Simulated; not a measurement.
Entries from a set of simulations; values are calculated unless marked as measured.

## Localised basis functions on ZnS(100) slab, H on both faces (120 atoms)

The cell holds 120 atoms: 36 Zn, 36 S and 48 H. Cell: a = 11.474 Å, b = 15.299 Å, c = 20.430 Å, α = 90.0°, β = 90.0°, γ = 90.0°. It derives from ZnS (zinc-blende). zinc-blende ZnS (a = 5.409 A), (100) slab of 6 atomic planes, 3 x 4 surface cells, H on the broken bonds of both faces, 12 A of vacuum; displaced by a Gaussian of 0.02 A. Regions: slab, 72 atoms (36 Zn and 36 S); hydrogen, 48 atoms (48 H). Vacuum lies along c.

| Property | Result |
| --- | --- |
| method | Kohn-Sham DFT, PBE, PAW (set soft_2), plane waves (and 2 further levels or steps) |
| program | unnamed code |
| settings of one run | cutoff 420 eV, 1×1×1 k-mesh, Fermi-Dirac occupations, smearing width 0.025 eV |
| cost | 4 runs, 3.5 min in all on 8 threads of Arm Neoverse V2, shared host (the runs of this entry) |
| notes | One k-point samples the zone, so gaps and level spacings can miss the band edges. The program’s warnings: xc potential rough in thin density. The geometry was built by rule, was displaced at random and isn’t relaxed at this level: its force components are 0.99 eV/Å r.m.s. Beside vacuum, support functions can miss their usual error bounds without a warning. |
| free energy per atom | -1272.6841 eV/atom |
| r.m.s. force component | 0.9853 eV/Å |
| spacing of highest filled and lowest empty level | 0.486 eV |
| wall time of the 3 DFT runs | 3.5 min |

Against plane waves at 420 eV, the forces differ by 1.5 meV/Å (0.15 %) with support functions medium. At 120 atoms the fastest of the runs at a preset level, support functions low, takes roughly 2.1 times the time of plane waves (whose run also made extra analyses, so the like-for-like ratio is larger), in 17 SCF cycles against 12.

[Hosts, paths, dates, database ids (printed as entryN), source tags and the programs' standing remarks are cut or masked in the printed files.]
